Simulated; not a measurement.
Entries from a set of simulations; values are calculated unless marked as measured.

**How Fe(110) screens a field**

The cell holds 6 atoms: 6 Fe. Cell: a = 2.485 Å, b = 2.485 Å, c = 28.147 Å, α = 90.0°, β = 90.0°, γ = 70.5°. Vacuum lies along c.

```yaml
method: plane-wave DFT, PBE, built-in PAW (and 1 further level or step)
program: unnamed code
settings_of_one_run: cutoff 420 eV, 22×22×1 k-mesh, Fermi-Dirac occupations, smearing width 0.1 eV, collinear spin, metal Fe, face 110, 6 layers, starting moments 2.5 2.5 2.5 2.5 2.5 2.5 μB
cost: 10 runs, 36 min in all on 4 threads of AMD EPYC 7R43, shared host (the runs of this entry)
notes: The run is spin-polarised, with a total moment of 14.50 μB a cell (absolute 15.19). The program’s warnings: xc potential rough in thin density. The atoms are held at bulk positions with the tabulated experimental lattice constant.
work_function: 4.74 eV
image_plane_upper_face: 1.87 Å
induced_electrons_on_the_upper_face_over_eps_0e: -1.00
equivalent_conductor_thickness_p_eps_0ae: 13.9 Å
inner_field_over_outer_field: 2.0e-4
```

The induced charge has its centre 1.87 Å outside the outermost atoms; this is the plane from which a capacitor's gap or an image potential counts. The equivalent conductor thickness exceeds the distance between the outer atoms by 3.74 Å, about the sum of the two image-plane distances.

[Logs are printed without paths, hosts, clocks, repeated set-up lines and the standing remarks that a program may print on its own settings, such as how far it seeks lower states.]

[Hosts, paths, dates, database ids (printed as entryN), source tags and the programs' standing remarks are cut or masked in the printed files.]

[Maps of the electrostatic potential energy from the program leave out the sawtooth potential of an applied field or a dipole correction, so their vacuum need not be flat; planar profiles and work functions include it.]
